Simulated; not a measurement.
# What other settings do to the phonons of TePtS monolayer, Janus, part 2 of 2

Wanted: the effect of changed and faulty phonon settings on TePtS monolayer, Janus.

DFT PBE, scalar-relativistic, plane waves, PAW.

So far, highest frequency on the path or at a solved wavevector (cm⁻¹): step 3 (response at finite wavevector) 285.

### 4. Test: three SCF iterations

The change under test: three SCF iterations. The ground state may not be reached. Against the base run the input also has no typed dielectric and Born tensors and no q mesh.

Input file input.yaml:

```yaml
crystal:
  lattice:
    - [3.8107060165, 0.0, 0.0]
    - [-1.9053530082, 3.3001682167, 0.0]
    - [0.0, 0.0, 30.0]
  atoms:
    - { symbol: Pt, position: [0.0, 0.0, 0.3349775758] }
    - { symbol: S, position: [0.3333333333, 0.6666666667, 0.37455889] }
    - { symbol: Te, position: [0.6666666667, 0.3333333333, 0.2871302009] }
  periodic: [true, true, false]
kpoints:
  mp_grid: { grid: [9, 9, 1] }
hamiltonian:
  xc: pbe
scf:
  occupations: { method: fixed }
  max_iter: 3
output:
  eigenvalues: true
phonons:
  method: dfpt
```

Run with:

```console
$ dft run input.yaml --threads 8 --pin off --max-ram 14336MiB --backend cpu --events-out ev --progress --plain --runs-dir out
```

Numbers of over 12 decimals in the logs are rounded to 6 here.

Output:

```text
Engine: dft, x86_64-unknown-linux-gnu
Pseudopotentials: kind: paw
Pseudopotential: Pt, paw, valence charge 18, recommended cutoff 420 eV (normal), Pt.paw
Pseudopotential: S, paw, valence charge 6, recommended cutoff 420 eV (normal), S.paw
Pseudopotential: Te, paw, valence charge 16, recommended cutoff 420 eV (normal), Te.paw
Functional definition: PBE
  parameter kappa = 0.804
  parameter beta = 0.066725
  exchange = pbe_x(kappa = kappa, mu = beta*pi^2/3)
  correlation = pbe_c(beta = beta)
Crystal: 3 atoms, lattice volume = 377.279 Å³
Basis set: ecut = 420 eV, 7361 PW (Γ), exchange–correlation on 54×54×432 points (8 copies of the dense FFT grid, shifted against one another)
Bands: 24, of which v1, the nominal top of the filled ones, is band 20 counted from 1 (19 counted from 0)
Symmetry: 6 space group operations
k-points: 25 of 81 (irreducible under 2 space group operations, time reversal used)
Non-local potential: Pt, projectors of the file, l = 0: 3, l = 1: 2, l = 2: 2, l = 3: 1
Non-local potential: S, projectors of the file, l = 0: 2, l = 1: 2, l = 2: 2
Non-local potential: Te, projectors of the file, l = 0: 2, l = 1: 2, l = 2: 2, l = 3: 2
PAW form: soft (Blöchl's): semilocal exchange-correlation on the pseudo side does not see the compensation charge
PAW one-centre angular grid: Pt, 590 points (default); XC on 64 Gauss nodes
PAW one-centre angular grid: S, 110 points (default); XC on 64 Gauss nodes
PAW one-centre angular grid: Te, 590 points (default); XC on 64 Gauss nodes
Initial density: superposition of atomic densities (neutral atoms: chi_scale 0, normalization atom), corrected by the library's trained network
Initial wavefunctions: pseudopotential atomic-orbital guess
Functional: x = pbe(κ = 0.804, μ = 0.219515), c = pbe(β = 0.066725)
SCF iter   1: F=—  HF=-20405.861882 eV  |F-HF|=—  |Δ(HF+E_count)|=         —  Δρ=1.52e-3  dr2=1.04e-2  ethr=1.77e-3  ⟨swp⟩=20.6  Hψ=9955  notcnv=0
preconditioner: auto → none  [insulator: Δε(μ)=0.898 eV  Ē_g=8.184 eV  n_scr=16 (ndim 8)  ℏωp=9.0 eV  f_vac=0.783  ε∞_Penn≈2.2]
SCF iter   2: F=—  HF=-20405.869137 eV  |F-HF|=—  |Δ(HF+E_count)|=   7.26e-3  Δρ=1.61e-3  dr2=1.01e-1  ethr=2.61e-5  ⟨swp⟩=10.6  Hψ=4457  notcnv=0
SCF iter   3: F=—  HF=-20405.864576 eV  |F-HF|=—  |Δ(HF+E_count)|=   4.56e-3  Δρ=1.11e-3  dr2=4.72e-2  ethr=2.61e-5  ⟨swp⟩=11.0  Hψ=4380  notcnv=0
Error: did not converge after 3 iterations: dr2 = 4.72e-2 (threshold 1.00e-10), under the density mixer `msr1`, which `scf.mixing.algorithm: auto` chose by the deck's other keys (type `scf.mixing.algorithm: msr1` to keep it); at k-index 2, counted from 0 in this SCF's own list of k-points, the highest band that the last eigensolve's fill by count filled, -5.599454 eV, and the lowest that it left empty, -4.400079 eV,  [...]
```

Wall time 1.7 s (8 threads of Intel Xeon Platinum 8488C (Sapphire Rapids), shared host); peak memory 0.91 GiB.

The run stopped without converging, so none of its numbers is a property of the system.

The program's message: “did not converge after 3 iterations: dr2 = 4.72e-2 (threshold 1.00e-10), under the density mixer `msr1`, which `scf.mixing.algorithm: auto` chose by the deck's other keys (type `scf.mixing.algorithm: …”

The fault put into the input: too few SCF iterations.

### 5. Test: a typed displacement of 0.002 Å

The change under test: a typed displacement of 0.002 Å. A short step drowns in force noise and a long one picks up anharmonic terms. Against the base run the input also has finite displacements, to which this key belongs, in place of linear response, in a 2×2×1 supercell, no typed dielectric and Born tensors and a 10×10×1 k mesh.

input.yaml, the sections that differ from step 4:

```yaml
kpoints:
  mp_grid: { grid: [10, 10, 1] }
scf:
  occupations: { method: fixed }
phonons:
  method: fd
  supercell: [2, 2, 1]
  temperatures: { t_max: 1000, t_step: 50 }
  qpath:
    path:
      - [0.0, 0.0, 0.0]
      - [0.5, 0.0, 0.0]
      - [0.33333333, 0.33333333, 0.0]
      - [0.0, 0.0, 0.0]
    npoints: 10
  amplitude: 0.002
# crystal, hamiltonian, output: as in step 4
```

Output:

```text
[...]
Crystal: 12 atoms, lattice volume = 1509.117 Å³
Basis set: ecut = 420 eV, 29483 PW (Γ), exchange–correlation on 108×108×432 points (8 copies of the dense FFT grid, shifted against one another)
Bands: 96, of which v1, the nominal top of the filled ones, is band 80 counted from 1 (79 counted from 0)
Symmetry: 24 space group operations
k-points: 5 of 25 (time reversal used)
[...]
SCF iter   1: F=—  HF=-81623.445634 eV  |F-HF|=—  |Δ(HF+E_count)|=         —  Δρ=1.65e-8  dr2=9.47e-12  ethr=1.00e-12  ⟨swp⟩=3.0  Hψ=1202  notcnv=0
[...]
SCF iter   2: F=-81623.445634 eV  HF=-81623.445634 eV  |F-HF|=2.33e-10  |Δ(HF+E_count)|=    0.00e0  Δρ=1.63e-8  dr2=3.06e-11  ethr=1.00e-12  ⟨swp⟩=6.2  Hψ=1755  notcnv=0
SCF 1 converged in 2 iterations: F = -81623.445634 eV  dr2 = 3.06e-11
[...]
Symmetry: 2 space group operations
k-points: 9 of 25 (time reversal used)
iter 1 solved again at ethr=4.20e-8 eV; its pass at ethr=3.10e-3 eV (dr2=6.71e-5 eV) is discarded
[...]
SCF iter  12: F=-81623.445601 eV  HF=-81623.445601 eV  |F-HF|=1.75e-10  |Δ(HF+E_count)|=  2.91e-11  Δρ=9.85e-9  dr2=3.41e-12  ethr=1.00e-12  ⟨swp⟩=7.4  Hψ=4088  notcnv=0
SCF 2 converged in 12 iterations: F = -81623.445601 eV  dr2 = 3.41e-12
[...]
SCF iter   6: F=-81623.445604 eV  HF=-81623.445604 eV  |F-HF|=1.75e-10  |Δ(HF+E_count)|=  8.73e-11  Δρ=1.93e-8  dr2=3.99e-12  ethr=1.00e-12  ⟨swp⟩=8.1  Hψ=5355  notcnv=0
SCF 3 converged in 6 iterations: F = -81623.445604 eV  dr2 = 3.99e-12
[...]
SCF iter  12: F=-81623.445619 eV  HF=-81623.445619 eV  |F-HF|=8.73e-11  |Δ(HF+E_count)|=  1.46e-10  Δρ=7.57e-9  dr2=1.57e-12  ethr=1.00e-12  ⟨swp⟩=7.4  Hψ=5045  notcnv=0
SCF 4 converged in 12 iterations: F = -81623.445619 eV  dr2 = 1.57e-12
[...]
SCF iter   8: F=-81623.445621 eV  HF=-81623.445621 eV  |F-HF|=1.46e-11  |Δ(HF+E_count)|=  1.46e-11  Δρ=5.05e-9  dr2=2.23e-12  ethr=1.00e-12  ⟨swp⟩=8.2  Hψ=4133  notcnv=0
SCF 5 converged in 8 iterations: F = -81623.445621 eV  dr2 = 2.23e-12
[...]
SCF iter  12: F=-81623.445617 eV  HF=-81623.445617 eV  |F-HF|=3.35e-10  |Δ(HF+E_count)|=  7.28e-11  Δρ=6.14e-9  dr2=1.15e-12  ethr=1.00e-12  ⟨swp⟩=8.7  Hψ=4543  notcnv=0
SCF 6 converged in 12 iterations: F = -81623.445617 eV  dr2 = 1.15e-12
[...]
SCF iter   6: F=-81623.445613 eV  HF=-81623.445613 eV  |F-HF|=2.91e-11  |Δ(HF+E_count)|=  1.16e-10  Δρ=9.18e-9  dr2=1.36e-12  ethr=1.00e-12  ⟨swp⟩=7.9  Hψ=5017  notcnv=0
SCF 7 converged in 6 iterations: F = -81623.445613 eV  dr2 = 1.36e-12
[...]
SCF converged after 2 iterations
Free energy (F): -81623.445634 eV
[...]
Internal energy: -81623.445634 eV  (E = F + TS)
E sigma→0 (E₀):  -81623.445634 eV
Fermi energy:    -5.532540 eV
[...]
--- Forces (eV/Å), atoms counted from 1 ---
  atom   1  Pt    -0.00000000     0.00000000    -0.00096236
  atom   2  S     -0.00000000    -0.00000000    -0.00071900
  atom   3  Te    -0.00000000     0.00000000     0.00168120
  atom   4  Pt    -0.00000000     0.00000000    -0.00096236
  atom   5  S     -0.00000000    -0.00000000    -0.00071900
  atom   6  Te    -0.00000000     0.00000000     0.00168120
  atom   7  Pt    -0.00000000     0.00000000    -0.00096236
  atom   8  S     -0.00000000    -0.00000000    -0.00071900
  atom   9  Te    -0.00000000     0.00000000     0.00168120
  atom  10  Pt     0.00000000     0.00000000    -0.00096236
  atom  11  S     -0.00000000    -0.00000000    -0.00071900
  atom  12  Te    -0.00000000     0.00000000     0.00168120
  max |Σ_I F_I| component: 6.66e-7 eV/Å
--- Band table (eV; the first three rows and the last of 5) ---
  k-point 0: bands = [... 76 lower, -6.8499, -5.9740, -5.6230, -5.6230, -3.4583, -3.4583, -3.4583, -3.0835, ... 12 higher]
  k-point 1: bands = [... 76 lower, -6.5100, -6.1029, -5.6538, -5.5968, -3.7594, -3.7594, -3.7200, -3.3837, ... 12 higher]
  k-point 2: bands = [... 76 lower, -6.1622, -5.9838, -5.8659, -5.5685, -4.3664, -4.3664, -4.3116, -4.2399, ... 12 higher]
  k-point 4: bands = [... 76 lower, -6.2986, -5.7575, -5.6095, -5.6095, -4.5918, -4.2790, -4.2420, -4.2420, ... 12 higher]
  ° read free of the cell's end (the report's vacuum.weakly_bound_levels)
--- Phonons: 6 displaced members + reference (amplitude 0.002 Å, Σ member SCF iterations 56) ---
  symmetry images taken by strict's conditions (phonons.symmetry_images: auto; settled by no image being taken that strict refuses)
  ASR residual: 3.199e-4 → 0.000e0 eV/Å²; symmetrization residual: 2.837e-5 eV/Å²
  largest component of a force at the reference: 1.7e-3 eV/Å
  ASR residual per site (eV/Å²): 1.31e-4 9.20e-5 3.20e-4
  Γ frequencies (cm⁻¹): 0.00 0.00 0.00 167.31 167.31 177.95 240.99 240.99 285.24
[...]
zero-point energy: 0.094253 eV/cell   skipped modes (ω ≤ 0): 3   left out of the sums: 8.33e-4 of the cell's modes: C_V's classical limit lies that fraction below 3 k_B per atom; for a crystal, a wire or a layer, F and S can be off by more, and a phonons.interpolated_qmesh denser along its periods is the remedy for the sampling
```

It took 56 s on 8 threads; peak memory 5.2 GiB.

This step gave:

- gap on the k-mesh: 0.9408 eV
- atoms in the supercell: 12
- sum-rule residual before enforcement: 3.20e-4 eV/Å²
- lowest frequency on the path: 0 cm⁻¹
- highest frequency on the path or at a solved wavevector: 285.2 cm⁻¹
- mean frequency: 169.1 cm⁻¹
- highest optical mode at the zone centre (no LO-TO term): 285.2 cm⁻¹
- zero-point energy per atom: 31.42 meV
- heat capacity at 300 K: 23.38 J/(mol atoms K)
- vibrational entropy at 300 K: 34.48 J/(mol atoms K)

Without the LO-TO term. Patterns of degenerate modes are one choice out of their space. The modes at Γ (shares of kinetic energy by element, %):

| mode | frequency (cm⁻¹) | symmetry | Pt % | S % | Te % |
| --- | --- | --- | --- | --- | --- |
| 1 | 0.0 | acoustic | 55 | 9 | 36 |
| 2 | 0.0 | acoustic | 55 | 9 | 36 |
| 3 | 0.0 | acoustic | 55 | 9 | 36 |
| 4 | 167.3 | E | 27 | 10 | 63 |
| 5 | 167.3 | E | 27 | 10 | 63 |
| 6 | 177.9 | A1 | 32 | 4 | 64 |
| 7 | 241.0 | E | 18 | 81 | 1 |
| 8 | 241.0 | E | 18 | 81 | 1 |
| 9 | 285.2 | A1 | 13 | 87 | 0 |

With finite displacements and a typed displacement of 0.002 Å in place of linear response, the modes at Γ move by up to 0.1 cm⁻¹.

### 6. Test: cold smearing 0.2 eV

The change under test: cold smearing 0.2 eV. Against the base run the input also has a 2×2×1 q mesh, no typed dielectric and Born tensors and a 10×10×1 k mesh.

The program narrowed the width to 0.125 eV.

Changes to input.yaml since step 5:

```diff
@@ -15,3 +15,3 @@
 scf:
-  occupations: { method: fixed }
+  occupations: { method: cold, width: 0.2 }
 output:
@@ -19,4 +19,4 @@
 phonons:
-  method: fd
-  supercell: [2, 2, 1]
+  method: dfpt
+  qmesh: [2, 2, 1]
   temperatures: { t_max: 1000, t_step: 50 }
@@ -29,2 +29 @@
     npoints: 10
-  amplitude: 0.002
```

Output:

```text
[...]
Crystal: 3 atoms, lattice volume = 377.279 Å³
Basis set: ecut = 420 eV, 7361 PW (Γ), exchange–correlation on 54×54×432 points (8 copies of the dense FFT grid, shifted against one another)
Bands: 24, of which v1, the nominal top of the filled ones, is band 20 counted from 1 (19 counted from 0)
Symmetry: 6 space group operations
k-points: 14 of 100 (time reversal used)
[...]
SCF iter   1: F=—  HF=-20405.863562 eV  |F-HF|=—  |Δ(HF+E_count)|=         —  Δρ=1.52e-3  dr2=1.09e-2  ethr=1.77e-3  ⟨swp⟩=12.6  Hψ=2518  notcnv=0
[...]
SCF iter  23: F=-20405.861409 eV  HF=-20405.861409 eV  |F-HF|=1.38e-10  |Δ(HF+E_count)|=   2.53e-9  S|Δr|=  4.13e-11  Δρ=4.37e-8  dr2=6.72e-12  ethr=1.00e-12  ⟨swp⟩=13.1  Hψ=2442  notcnv=0
SCF 1 converged in 23 iterations: F = -20405.861409 eV  dr2 = 6.72e-12
[...]
WARN: eigensolver did not converge (k=0): 1 band(s) unlocked after 2 eigensolves, warm-restarted (20 sweeps on the last) at ethr=1.90e-12 eV (storage-precision floor; scheduled 1.00e-12 eV) (lowest unlocked band 23, counted from 0; max residual 4.76e-5 eV among the unlocked bands, 4.76e-5 eV over every band; other slots of this pass that fall short are told together in one closing line; warning suppressed until the next SCF loop or pass starts)
WARN: eigensolver did not converge in 9 slots of this pass, the one above among them; of largest residual over every band (k=12): 1 band(s) unlocked (lowest unlocked band 23, counted from 0; max residual 9.33e-3 eV among the unlocked bands, 9.33e-3 eV over every band); of lowest unlocked band (k=0): band 23
[...]
SCF converged after 23 iterations
Stability not checked: this state was not tested for a lower state beside it, because cold or Methfessel-Paxton smearing, or corrected tetrahedra, fill the levels in a way that the test cannot read (fill_not_monotonic; see scf.lower_state_search)
Free energy (F): -20405.861409 eV
F+E_penalty+E_count: -20405.861408 eV  (lagrangian_ev)
[...]
Internal energy: -20405.861409 eV  (E = F + TS)
E sigma→0 (E₀):  -20405.861409 eV
Fermi energy:    -4.975819 eV
Smearing:        width narrowed from 0.2000 eV (input) to 0.1250 eV after iteration 15, whose occupations did not sum to the number of electrons (Fermi level in a gap)
Step filling:    the computed levels leave a gap of 0.9408 eV = 7.5 smearing widths at the electron count; against every level under it full and every level over it empty, smearing changes F+E_penalty+E_count by +1.07e-8 meV and its σ→0 estimate by -2.16e-6 meV
[...]
--- Band table (eV; the first three rows and the last of 14) ---
  k-point 0: bands = [... 16 lower, -7.1903, -5.9740, -5.6230, -5.6230, -2.7049 (-2.7049°), -2.7049 (-2.7049°), -1.6319, -0.5997]
  k-point 1: bands = [... 16 lower, -7.3421, -6.1029, -5.6538, -5.5968, -3.3837, -2.8770, -1.3833, -0.3430]
  k-point 2: bands = [... 16 lower, -7.7493, -6.2769, -5.8659, -5.5685, -4.3116, -3.1237, -0.8530, -0.1586]
  k-point 13: bands = [... 16 lower, -8.4352, -7.5764, -7.0324, -6.4524, -4.5918, -3.4325, -0.4068, 1.3464]
  ° read free of the cell's end (the report's vacuum.weakly_bound_levels)
[...]
ASR residual: 1.183e-4 → 0.000e0 eV/Å²; symmetrization residual: 1.311e-5 eV/Å²
  ASR residual per site (eV/Å²): 1.01e-5 8.38e-5 1.18e-4
  Γ frequencies (cm⁻¹): 0.00 0.00 0.00 167.31 167.31 177.95 240.99 240.99 285.24
--- Phonons (arbitrary-q DFPT): 2 irreducible q on the 2×2×1 mesh ---
[...]
interpolated dispersion: 31 rows × 9 modes
[...]
```

Elapsed: 43 s, on 8 threads; peak memory 1.8 GiB; 4.9 min of CPU time.

This step gave:

```
sum-rule residual before enforcement                       : 1.18e-4 eV/Å²
lowest mode on the q mesh (acoustic modes at Γ apart)      : 72.47 cm⁻¹
edges of the widest gap between branches, on path and mesh : 120.3, 165.9 cm⁻¹
```

Frequencies (cm⁻¹) solved at each irreducible wavevector; negative means imaginary. Frequencies by wavevector, by row:

| q in reciprocal lattice units | star | mode 1 | mode 2 | mode 3 | mode 4 | mode 5 | mode 6 | mode 7 | mode 8 | mode 9 |
| --- | --- | --- | --- | --- | --- | --- | --- | --- | --- | --- |
| 0 0 0 | 1 | 0 | 0 | 0 | 167.3 | 167.3 | 177.9 | 241 | 241 | 285.2 |
| 0 -0.5 0 | 3 | 72.5 | 85.5 | 120.3 | 168.8 | 175.9 | 187.8 | 230.9 | 249.5 | 276.9 |

Without the LO-TO term. Patterns of degenerate modes are one choice out of their space. Modes at Γ, with each element's share of the kinetic energy:

(Unchanged from step 5.)

With cold smearing 0.2 eV the modes at Γ move by up to 0.1 cm⁻¹.

### 7. Summary of results

```yaml
highest_optical_mode_at_the_zone_centre_no_lo_to_term_base: 285 cm⁻¹
lowest_optical_zone_centre_mode_base: 167 cm⁻¹
highest_optical_mode_at_the_zone_centre_no_lo_to_term_a_typed_displacement_of_0p002_a: 285 cm⁻¹
lowest_optical_zone_centre_mode_a_typed_displacement_of_0p002_a: 167 cm⁻¹
highest_optical_mode_at_the_zone_centre_no_lo_to_term_cold_smearing_0p2_ev: 285 cm⁻¹
lowest_optical_zone_centre_mode_cold_smearing_0p2_ev: 167 cm⁻¹
```

In words: With three SCF iterations the run did not converge: too few SCF iterations. With finite displacements and a typed displacement of 0.002 Å in place of linear response, the modes at Γ move by up to 0.1 cm⁻¹. With cold smearing 0.2 eV the modes at Γ move by up to 0.1 cm⁻¹. In a sheet or slab the interpolated bending branch near Γ is rough, since the rotational sum rule isn't imposed. Dielectric tensors refer to the cell with its vacuum. The program warns that the interpolation holds no quadrupole term, so branches close to Γ can be off in this crystal. Spin-orbit coupling is left out, which can matter for the heavy elements here. The starting cell was built on a prototype and not taken from a measurement. These are harmonic frequencies at zero temperature: anharmonic shifts, linewidths and thermal expansion are left out.

[Logs are printed without paths, hosts, clocks, repeated set-up lines and the standing remarks that a program may print on its own settings, such as how far it seeks lower states.]

[Hosts, paths, dates, database ids (printed as entryN), source tags and the programs' standing remarks are cut or masked in the printed files.]
